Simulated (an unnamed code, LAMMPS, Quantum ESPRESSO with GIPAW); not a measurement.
# From local structure to NMR parameters in Si2B2Li12O13

The model is a borosilicate glass of 29 atoms, Si2B2Li12O13, relaxed by DFT.

| atom | surroundings | further | mean bond (Å) | bridge angle (°) |
| --- | --- | --- | --- | --- |
| Si1 | Q2 | next 1 B, 1 Si | 1.649 | 126 |
| Si2 | Q2 | next 1 B, 1 Si | 1.643 | 114 |
| B3 | B[4] | - | 1.503 | - |
| B4 | B[4] | next 2 Si | 1.508 | 123 |

Estimate the calculated NMR parameters of the sites listed (PBEsol; shieldings by GIPAW, field gradients by a separate PAW run).

σ_iso is given with the printed shape term taken off. C_Q is for 11B.

| atom | σ_iso (ppm) | span (ppm) | C_Q (MHz) | η_Q |
| --- | --- | --- | --- | --- |
| Si1 | 390.5 | 79.3 | - | - |
| Si2 | 389.4 | 68.2 | - | - |
| B3 | 80.4 | 10.3 | -0.57 | 0.75 |
| B4 | 82.5 | 25.5 | 1.19 | 0.94 |

A cell this small, quenched at 50 K/ps, samples local units but gives no reliable shares of them. Strain and the lack of motion tend to raise the couplings of tetrahedral and modifier sites above measured ones. Four-coordinate boron with a non-bridging oxygen, which this model holds, is rare in real glasses and comes from the quench potential. The cell's shape was held, which leaves principal stresses that differ by up to 9.7 GPa. The response used a single k-point, (¼, ¼, ¼). In tests on three oxide cells of about 25 atoms that left errors of 1 to 3.5 ppm on Si and Al, under 1 ppm on B, Li and H and 5 to 12 ppm on O (r.m.s., against a shifted 2×2×2 mesh); other nuclei were not tested. Spans missed by up to 10 ppm on Si and Al and by tens of ppm on O, so none are given for anions.

Measured cost of this study's runs, whether or not they are used above (Li12Si2B2O13, 29 atoms), on shared hosts:

| program | run | level | k-mesh | cutoff | hardware | wall time |
| --- | --- | --- | --- | --- | --- | --- |
| unnamed code | cell relaxation | PBEsol | 1×1×1 | 420 eV | 4 threads of Arm Neoverse V1 | 35 s |
| unnamed code | SCF and fields at the nuclei | PBEsol | 2×2×2 | 420 eV | 2 threads of Intel Xeon at 2.30GHz | 8.4 s |

Each time is that of one step. Some steps read the files of earlier runs, which need not all be listed here.

[Hosts, paths, dates, database ids (printed as entryN), source tags and the programs' standing remarks are cut or masked in the printed files.]

[Where a shifted k mesh is named, it is that of the shielding runs; field gradients and relaxations by the unnamed code can have run on the unshifted mesh.]

[This study's Quantum ESPRESSO runs used a patched development version (8.0dev).]
